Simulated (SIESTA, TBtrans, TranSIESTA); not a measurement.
# Green-function transport: 11 atomic layers of GaP(001), P-terminated, between Pt(100) leads (relaxed at zero bias, lead layers held), part 3 of 4

Aim: how much does the transmission of 11 atomic layers of GaP(001), P-terminated, between Pt(100) leads (relaxed at zero bias, lead layers held) hang on the level of theory, and what does each level cost? The current runs along the third cell vector; the first and last atoms are layers of the leads.

SIESTA 5.4.2, TranSIESTA 5.4.2 and TBtrans 5.4.2; PBE, numerical atomic orbitals (DZP), PseudoDojo norm-conserving files converted to PSML; other levels are named step by step (the session's first sound run).

So far, conductance (G₀): step 5 (transmission at zero bias) 0.0318. Also open channels of the lead: step 5 4.12.

### Step 6. The junction at zero bias, case periodic cell

This step: PBE, numerical atomic orbitals (DZP), PseudoDojo norm-conserving files converted to PSML; periodic run of the junction (SIESTA 5.4.2).

Changed here: periodic cell. A periodic run needs no contour and no self-energies in its cycle; at zero bias it agrees with the open one where the leads screen well.

DEV.fdf

```
SystemLabel DEV
NumberOfAtoms 37
NumberOfSpecies 3
%block ChemicalSpeciesLabel
  1 78 Pt
  2 15 P
  3 31 Ga
%endblock ChemicalSpeciesLabel
LatticeConstant 1.0 Ang
%block LatticeVectors
  3.970000 0.000000 0.000000
  0.000000 3.970000 0.000000
  0.000000 0.000000 40.432414
%endblock LatticeVectors
AtomicCoordinatesFormat Ang
%block AtomicCoordinatesAndAtomicSpecies
  0.000000 0.000000 0.992500 1
  1.985000 1.985000 0.992500 1
  1.985000 0.000000 2.977500 1
  0.000000 1.985000 2.977500 1
  0.000000 0.000000 4.962500 1
  1.985000 1.985000 4.962500 1
  1.985000 0.000000 6.947500 1
  0.000000 1.985000 6.947500 1
  -0.000000 -0.000000 8.961182 1
  1.985000 1.985000 8.894985 1
  1.985000 0.000000 10.940176 1
  -0.000000 1.985000 11.039681 1
  0.000000 0.000000 12.351286 2
  1.985000 0.000000 13.816016 3
  1.985000 1.985000 15.153333 2
  -0.000000 1.985000 16.512399 3
  0.000000 0.000000 17.868781 2
  1.985000 0.000000 19.223939 3
  1.985000 1.985000 20.578795 2
  -0.000000 1.985000 21.935065 3
  0.000000 0.000000 23.294029 2
  1.985000 0.000000 24.631170 3
  1.985000 1.985000 26.095840 2
  1.985000 0.000000 27.505526 1
  0.000000 1.985000 27.405256 1
  -0.000000 0.000000 29.557080 1
  1.985000 1.985000 29.492684 1
  1.985000 0.000000 31.500438 1
  0.000000 1.985000 31.525803 1
  0.000000 0.000000 33.484914 1
  1.985000 1.985000 33.484914 1
  1.985000 0.000000 35.469914 1
  0.000000 1.985000 35.469914 1
  0.000000 0.000000 37.454914 1
  1.985000 1.985000 37.454914 1
  1.985000 0.000000 39.439914 1
  0.000000 1.985000 39.439914 1
%endblock AtomicCoordinatesAndAtomicSpecies
XC.Functional GGA
XC.Authors PBE
PAO.BasisSize DZP
PAO.EnergyShift 0.01 Ry
PAO.SplitNorm 0.15
Mesh.Cutoff 300 Ry
ElectronicTemperature 300 K
Spin non-polarized
MaxSCFIterations 200
SCF.MustConverge true
SCF.DM.Tolerance 0.0001
SCF.H.Tolerance 0.001 eV
SCF.Mixer.Method Pulay
SCF.Mixer.Weight 0.05
SCF.Mixer.History 10
WriteMullikenPop 1
%block kgrid.MonkhorstPack
  8 0 0 0.0
  0 8 0 0.0
  0 0 2 0.0
%endblock kgrid.MonkhorstPack
%block TS.Elecs
  Left
  Right
%endblock TS.Elecs
%block TS.Elec.Left
  HS ELEC.TSHS
  DM-init bulk
  chemical-potential Left
  semi-inf-direction -A3
  electrode-position 1
  bulk true
  Eta 0.0001 eV
  Out-of-core false
  tbt.Out-of-core false
%endblock TS.Elec.Left
%block TS.Elec.Right
  HS ELEC.TSHS
  DM-init bulk
  chemical-potential Right
  semi-inf-direction +A3
  electrode-position end -1
  bulk true
  Eta 0.0001 eV
  Out-of-core false
  tbt.Out-of-core false
%endblock TS.Elec.Right
%block TS.ChemPots
  Left
  Right
%endblock TS.ChemPots
%block TS.ChemPot.Left
  mu V/2
  contour.eq
    begin
      C-Left
      T-Left
    end
%endblock TS.ChemPot.Left
%block TS.Contour.C-Left
  part circle
  from -120.0 eV + V/2 to -10 kT + V/2
  points 40
  method g-legendre
%endblock TS.Contour.C-Left
%block TS.Contour.T-Left
  part tail
  from prev to inf
  points 10
  method g-fermi
%endblock TS.Contour.T-Left
%block TS.ChemPot.Right
  mu -V/2
  contour.eq
    begin
      C-Right
      T-Right
    end
%endblock TS.ChemPot.Right
%block TS.Contour.C-Right
  part circle
  from -120.0 eV - V/2 to -10 kT - V/2
  points 40
  method g-legendre
%endblock TS.Contour.C-Right
%block TS.Contour.T-Right
  part tail
  from prev to inf
  points 10
  method g-fermi
%endblock TS.Contour.T-Right
TS.Elecs.Neglect.Principal true
TS.Contours.Eq.Pole 2.5 eV
%block TS.Contours.nEq
  neq
%endblock TS.Contours.nEq
%block TS.Contour.nEq.neq
  part line
  from -|V|/2 - 5 kT to |V|/2 + 5 kT
  delta 0.02 eV
  method mid-rule
%endblock TS.Contour.nEq.neq
Diag.ParallelOverK true
SaveElectrostaticPotential true
DM.UseSaveDM true
SolutionMethod diagon
TS.HS.Save true
```

Started as:

```
OMP_NUM_THREADS=1 mpirun -n 8 siesta DEV.fdf > periodic.scf0.out
```

What it wrote:

```text
[...]
initatomlists: Number of atoms, orbitals, and projectors:     37   662  1030
siesta: k-grid: Number of k-points = 77
Attempting to read DM from file... Failed...
InitMesh: MESH = 48 x 48 x 432 = 995328
[...]
iscf     Eharris(eV)        E_KS(eV)     FreeEng(eV)     dDmax    Ef(eV) dHmax(eV)
[...]
scf:   35  -103898.249721  -103898.249729  -103898.368391  0.000160 -2.618943  0.003210
   scf:   36  -103898.249735  -103898.249732  -103898.368393  0.000060 -2.619022  0.002559
   scf:   37  -103898.249734  -103898.249733  -103898.368393  0.000025 -2.619052  0.001019
   scf:   38  -103898.249728  -103898.249730  -103898.368393  0.000025 -2.619074  0.000683
[...]
SCF Convergence by DM+H criterion
max |DM_out - DM_in|         :     0.0000250586
max |H_out - H_in|      (eV) :     0.0006834395
SCF cycle converged after 38 iterations
siesta:         Total = -103898.249730
siesta:         Fermi =      -2.619074
Job completed
```

The job ended after 7.8 min (8 MPI ranks of Arm Neoverse V2, shared host; peak memory 2.6 GiB).

Counted from each run's Fermi level, the end layer's on-site energies lie 0.0068 eV from those of the bulk electrode, a small step on average.

### Step 7. T(E) at 0 V, case periodic cell

This step: PBE, numerical atomic orbitals (DZP), PseudoDojo norm-conserving files converted to PSML; Hamiltonian of the periodic cell between leads' self-energies (TBtrans 5.4.2).

TBT.fdf

```
TS.Voltage 0 eV
TBT.HS DEV.TSHS
%block TBT.k
  14 0 0 0.0
  0 14 0 0.0
  0 0 1 0.0
%endblock TBT.k
%block TBT.Contour.line
  from -0.62 eV to 0.62 eV
  delta 0.04 eV
  method mid-rule
%endblock TBT.Contour.line
TBT.T.Bulk true
TBT.DOS.Gf true
TBT.T.Eig 0
TBT.Elecs.Eta 0.0001 eV
%include DEV.fdf
```

Started as:

```
OMP_NUM_THREADS=1 mpirun -n 8 tbtrans TBT.fdf > periodic.tbt0.out
```

What it wrote:

```text
[set-up: chosen lines alone; mixer, timer, moment and ruler lines and repeats of a warning are left out throughout]
                           *  WELCOME TO TBtrans  *
reinit: Reading from file TBT.fdf
reinit: System Label: DEV
tbt: Number of transport k-points = 100
tbt: Electronic temperature (reference)             =  300.0000 K
tbt: No applied bias
tbt:           >> Electrodes <<
tbt: >> Left
tbt:   Chemical shift                               =    0.000000 eV
tbt:   Electronic temperature                       =  300.000000 K
[...]
tbt:   Electronic temperature                       =  300.000000 K
tbt:   Electrode self-energy imaginary Eta          =  0.1000E-03 eV
ts:              >> TBtrans contour <<
 Left principal cell is perfect!
 Right principal cell is perfect!
Region (21): [A]-device
  [ 9 -- 29 ]
  [ 1 -- 8 ]
  [ 9 -- 14 ]
  [ 30 -- 37 ]
  [ 22 -- 29 ]
Region (4): [TRI] device region
tbt: [memory] sum of electrode and sparse: 15.156 MB
tbt: Estimated file size of DEV.TBT.nc: 7.874 MB
[...]
Currents (ensure entire Fermi function window):
Left -> Right, V [V] / I [A]:  0.00000     V /  0.00000     A
Left -> Right, V [V] / P [W]:  0.00000     V /  0.00000     W
```

Elapsed: 2.4 min, on 8 MPI ranks; peak memory 0.46 GiB.

One spin. Transmission against energy, zero at the Fermi level:

energy (eV), transmission and a bar from the least value:
```
   -0.600     0.0154 
   -0.560     0.0154 
   -0.480     0.0157 
   -0.440     0.0160 
   -0.360     0.0181 ##
   -0.320     0.0190 ###
   -0.240     0.0234 ######
   -0.200     0.0246 #######
   -0.160     0.0287 ##########
   -0.120     0.0331 #############
   -0.080     0.0293 ##########
   -0.040     0.0281 #########
    0.000     0.0294 ##########
    0.040     0.0316 ############
    0.080     0.0455 ######################
    0.160     0.0483 ########################
    0.200     0.0485 ########################
    0.240     0.0564 ##############################
    0.320     0.0441 #####################
    0.360     0.0510 ##########################
    0.440     0.0275 #########
    0.480     0.0253 #######
    0.560     0.0238 ######
    0.600     0.0247 #######
```

The conductance is 0.0310 G0, 2.5 % under that of the case PBE, DZP. Per area that is a resistance of 0.0655 Ω µm².

### Step 8. Self-consistent junction, 0 V, case basis SZP, periodic cell

This step: PBE, numerical atomic orbitals (SZP), PseudoDojo norm-conserving files converted to PSML; periodic run of the junction (SIESTA 5.4.2).

Changed here: basis SZP, periodic cell. A smaller basis is cheaper as a rule and a larger one more complete; the conductance shows what that is worth. The electrode was run again at this level first.

Edit DEV.fdf of step 6 so:

```diff
@@ -56,3 +56,3 @@
 XC.Authors PBE
-PAO.BasisSize DZP
+PAO.BasisSize SZP
 PAO.EnergyShift 0.01 Ry
@@ -87,3 +87,3 @@
   Eta 0.0001 eV
-  Out-of-core false
+  Out-of-core true
   tbt.Out-of-core false
@@ -98,3 +98,3 @@
   Eta 0.0001 eV
-  Out-of-core false
+  Out-of-core true
   tbt.Out-of-core false
```

Started as:

```
OMP_NUM_THREADS=1 mpirun -n 8 siesta DEV.fdf > szp.scf0.out
```

What it wrote:

```text
[...]
initatomlists: Number of atoms, orbitals, and projectors:     37   462  1030
siesta: k-grid: Number of k-points = 77
Attempting to read DM from file... Failed...
InitMesh: MESH = 48 x 48 x 432 = 995328
[...]
iscf     Eharris(eV)        E_KS(eV)     FreeEng(eV)     dDmax    Ef(eV) dHmax(eV)
[...]
scf:   35  -103891.374772  -103891.374777  -103891.494120  0.000052 -2.715438  0.001659
   scf:   36  -103891.374772  -103891.374774  -103891.494120  0.000021 -2.715465  0.001619
   scf:   37  -103891.374771  -103891.374773  -103891.494120  0.000023 -2.715466  0.001012
   scf:   38  -103891.374769  -103891.374771  -103891.494120  0.000021 -2.715526  0.000717
[...]
SCF Convergence by DM+H criterion
max |DM_out - DM_in|         :     0.0000206698
max |H_out - H_in|      (eV) :     0.0007167361
SCF cycle converged after 38 iterations
siesta:         Total = -103891.374771
siesta:         Fermi =      -2.715526
Job completed
```

It took 3 min on 8 MPI ranks; peak memory 2.2 GiB.

Counted from each run's Fermi level, the end layer's on-site energies lie 0.0058 eV from those of the bulk electrode, a small step on average. The largest force on an atom between the electrode layers is 0.40 eV/Å.

### Step 9. Transmission at zero bias, case basis SZP, periodic cell

This step: PBE, numerical atomic orbitals (SZP), PseudoDojo norm-conserving files converted to PSML; Hamiltonian of the periodic cell between leads' self-energies (TBtrans 5.4.2).

TBT.fdf is that of step 7.

Started as:

```
OMP_NUM_THREADS=1 mpirun -n 8 tbtrans TBT.fdf > szp.tbt0.out
```

What it wrote:

```text
[set-up: chosen lines alone; mixer, timer, moment and ruler lines and repeats of a warning are left out throughout]
                           *  WELCOME TO TBtrans  *
reinit: Reading from file TBT.fdf
reinit: System Label: DEV
tbt: Number of transport k-points = 100
tbt: Electronic temperature (reference)             =  300.0000 K
tbt: No applied bias
tbt:           >> Electrodes <<
tbt: >> Left
tbt:   Chemical shift                               =    0.000000 eV
tbt:   Electronic temperature                       =  300.000000 K
[...]
tbt:   Electronic temperature                       =  300.000000 K
tbt:   Electrode self-energy imaginary Eta          =  0.1000E-03 eV
ts:              >> TBtrans contour <<
 Left principal cell is perfect!
 Right principal cell is perfect!
Region (21): [A]-device
  [ 9 -- 29 ]
  [ 1 -- 8 ]
  [ 9 -- 14 ]
  [ 30 -- 37 ]
  [ 22 -- 29 ]
Region (4): [TRI] device region
tbt: [memory] sum of electrode and sparse: 9.284 MB
tbt: Estimated file size of DEV.TBT.nc: 5.508 MB
[...]
Currents (ensure entire Fermi function window):
Left -> Right, V [V] / I [A]:  0.00000     V /  0.00000     A
Left -> Right, V [V] / P [W]:  0.00000     V /  0.00000     W
```

Run time: 48 s. Hardware: 8 MPI ranks; peak memory 0.38 GiB.

One spin. The transmission by energy, zero at the Fermi level:

| energy (eV) | transmission |
| --- | --- |
| -0.600 | 0.0146 |
| -0.560 | 0.0147 |
| -0.520 | 0.0174 |
| -0.480 | 0.0150 |
| -0.440 | 0.0152 |
| -0.400 | 0.0162 |
| -0.360 | 0.0172 |
| -0.320 | 0.0182 |
| -0.280 | 0.0196 |
| -0.240 | 0.0237 |
| -0.200 | 0.0239 |
| -0.160 | 0.0279 |
| -0.120 | 0.0317 |
| -0.080 | 0.0282 |
| -0.040 | 0.0276 |
| 0.000 | 0.0288 |
| 0.040 | 0.0318 |
| 0.080 | 0.0380 |
| 0.120 | 0.0368 |
| 0.160 | 0.0469 |
| 0.200 | 0.0440 |
| 0.240 | 0.0352 |
| 0.280 | 0.0366 |
| 0.320 | 0.0422 |
| 0.360 | 0.0404 |
| 0.400 | 0.0292 |
| 0.440 | 0.0252 |
| 0.480 | 0.0233 |
| 0.520 | 0.0223 |
| 0.560 | 0.0231 |
| 0.600 | 0.0218 |

The conductance is 0.0301 G0, 5.5 % under that of the case PBE, DZP. Per area that is a resistance of 0.0676 Ω µm².

### Step 10. The junction at zero bias, case functional LDA, periodic cell

This step: LDA, numerical atomic orbitals (DZP), PseudoDojo norm-conserving files converted to PSML; periodic run of the junction (SIESTA 5.4.2).

Changed here: functional LDA, periodic cell. The functional moves the levels of the channel against the Fermi level. The electrode was run again at this level first.

Edit DEV.fdf of step 8 so:

```diff
@@ -54,5 +54,5 @@
 %endblock AtomicCoordinatesAndAtomicSpecies
-XC.Functional GGA
-XC.Authors PBE
-PAO.BasisSize SZP
+XC.Functional LDA
+XC.Authors PW92
+PAO.BasisSize DZP
 PAO.EnergyShift 0.01 Ry
@@ -87,3 +87,3 @@
   Eta 0.0001 eV
-  Out-of-core true
+  Out-of-core false
   tbt.Out-of-core false
@@ -98,3 +98,3 @@
   Eta 0.0001 eV
-  Out-of-core true
+  Out-of-core false
   tbt.Out-of-core false
```

Started as:

```
OMP_NUM_THREADS=1 mpirun -n 8 siesta DEV.fdf > lda.scf0.out
```

What it wrote:

```text
[...]
initatomlists: Number of atoms, orbitals, and projectors:     37   662  1030
siesta: k-grid: Number of k-points = 77
Attempting to read DM from file... Failed...
InitMesh: MESH = 48 x 48 x 432 = 995328
[...]
iscf     Eharris(eV)        E_KS(eV)     FreeEng(eV)     dDmax    Ef(eV) dHmax(eV)
[...]
scf:   33  -103953.857076  -103953.857085  -103953.977228  0.000100 -2.943309  0.002393
   scf:   34  -103953.857076  -103953.857081  -103953.977229  0.000029 -2.943312  0.002095
   scf:   35  -103953.857050  -103953.857065  -103953.977230  0.000085 -2.943444  0.001719
   scf:   36  -103953.857057  -103953.857061  -103953.977230  0.000025 -2.943468  0.000930
[...]
SCF Convergence by DM+H criterion
max |DM_out - DM_in|         :     0.0000250039
max |H_out - H_in|      (eV) :     0.0009303534
SCF cycle converged after 36 iterations
siesta:         Total = -103953.857061
siesta:         Fermi =      -2.943468
Job completed
```

The job ended after 7.2 min (8 MPI ranks; peak memory 2.6 GiB).

Counted from each run's Fermi level, the end layer's on-site energies lie 0.0069 eV from those of the bulk electrode, a small step on average.

### Step 11. T(E) at 0 V, case functional LDA, periodic cell

This step: LDA, numerical atomic orbitals (DZP), PseudoDojo norm-conserving files converted to PSML; Hamiltonian of the periodic cell between leads' self-energies (TBtrans 5.4.2).

TBT.fdf is that of step 9.

Started as:

```
OMP_NUM_THREADS=1 mpirun -n 8 tbtrans TBT.fdf > lda.tbt0.out
```

What it wrote:

```text
[set-up: chosen lines alone; mixer, timer, moment and ruler lines and repeats of a warning are left out throughout]
                           *  WELCOME TO TBtrans  *
reinit: Reading from file TBT.fdf
reinit: System Label: DEV
tbt: Number of transport k-points = 100
tbt: Electronic temperature (reference)             =  300.0000 K
tbt: No applied bias
tbt:           >> Electrodes <<
tbt: >> Left
tbt:   Chemical shift                               =    0.000000 eV
tbt:   Electronic temperature                       =  300.000000 K
[...]
tbt:   Electronic temperature                       =  300.000000 K
tbt:   Electrode self-energy imaginary Eta          =  0.1000E-03 eV
ts:              >> TBtrans contour <<
 Left principal cell is perfect!
 Right principal cell is perfect!
Region (21): [A]-device
  [ 9 -- 29 ]
  [ 1 -- 8 ]
  [ 9 -- 14 ]
  [ 30 -- 37 ]
  [ 23 -- 29 ]
Region (4): [TRI] device region
tbt: [memory] sum of electrode and sparse: 15.078 MB
tbt: Estimated file size of DEV.TBT.nc: 7.874 MB
[...]
Currents (ensure entire Fermi function window):
Left -> Right, V [V] / I [A]:  0.00000     V /  0.00000     A
Left -> Right, V [V] / P [W]:  0.00000     V /  0.00000     W
```

Elapsed: 2.3 min, on 8 MPI ranks; peak memory 0.46 GiB.

One spin. Transmission against energy, zero at the Fermi level:

| energy (eV) | transmission |
| --- | --- |
| -0.600 | 0.0188 |
| -0.560 | 0.0189 |
| -0.520 | 0.0209 |
| -0.480 | 0.0197 |
| -0.440 | 0.0201 |
| -0.400 | 0.0214 |
| -0.360 | 0.0229 |
| -0.320 | 0.0241 |
| -0.280 | 0.0254 |
| -0.240 | 0.0297 |
| -0.200 | 0.0314 |
| -0.160 | 0.0358 |
| -0.120 | 0.0406 |
| -0.080 | 0.0372 |
| -0.040 | 0.0360 |
| 0.000 | 0.0383 |
| 0.040 | 0.0404 |
| 0.080 | 0.0563 |
| 0.120 | 0.0493 |
| 0.160 | 0.0615 |
| 0.200 | 0.0614 |
| 0.240 | 0.0500 |
| 0.280 | 0.0507 |
| 0.320 | 0.0541 |
| 0.360 | 0.0584 |
| 0.400 | 0.0427 |
| 0.440 | 0.0347 |
| 0.480 | 0.0321 |
| 0.520 | 0.0309 |
| 0.560 | 0.0314 |
| 0.600 | 0.0323 |

The conductance is 0.0398 G0, 25 % over that of the case PBE, DZP. Per area that is a resistance of 0.0512 Ω µm².

### Step 12. The junction at zero bias

This step: PBE, numerical atomic orbitals (DZP), PseudoDojo norm-conserving files converted to PSML; periodic run of the junction (SIESTA 5.4.2).

 The transverse mesh named in this case acts in the transmission step alone.

Edit DEV.fdf of step 10 so:

```diff
@@ -54,4 +54,4 @@
 %endblock AtomicCoordinatesAndAtomicSpecies
-XC.Functional LDA
-XC.Authors PW92
+XC.Functional GGA
+XC.Authors PBE
 PAO.BasisSize DZP
```

Started as:

```
OMP_NUM_THREADS=1 mpirun -n 8 siesta DEV.fdf > dense.scf0.out
```

What it wrote:

```text
[...]
initatomlists: Number of atoms, orbitals, and projectors:     37   662  1030
siesta: k-grid: Number of k-points = 77
Attempting to read DM from file... Failed...
InitMesh: MESH = 48 x 48 x 432 = 995328
[...]
iscf     Eharris(eV)        E_KS(eV)     FreeEng(eV)     dDmax    Ef(eV) dHmax(eV)
[...]
scf:   35  -103898.249721  -103898.249729  -103898.368391  0.000160 -2.618943  0.003210
   scf:   36  -103898.249735  -103898.249732  -103898.368393  0.000060 -2.619022  0.002559
   scf:   37  -103898.249734  -103898.249733  -103898.368393  0.000025 -2.619052  0.001019
   scf:   38  -103898.249728  -103898.249730  -103898.368393  0.000025 -2.619074  0.000683
[...]
SCF Convergence by DM+H criterion
max |DM_out - DM_in|         :     0.0000250586
max |H_out - H_in|      (eV) :     0.0006834395
SCF cycle converged after 38 iterations
siesta:         Total = -103898.249730
siesta:         Fermi =      -2.619074
Job completed
```

It took 8 min on 8 MPI ranks; peak memory 2.6 GiB.

Counted from each run's Fermi level, the end layer's on-site energies lie 0.0068 eV from those of the bulk electrode, a small step on average.

(Continued in part 4 of 4.)

[Logs are printed without paths, hosts, clocks, repeated set-up lines and the standing remarks that a program may print on its own settings, such as how far it seeks lower states.]

[Hosts, paths, dates, database ids (printed as entryN), source tags and the programs' standing remarks are cut or masked in the printed files.]

[The hand estimate by Mott's formula is printed only where it lies within 25 % of the full integral.]
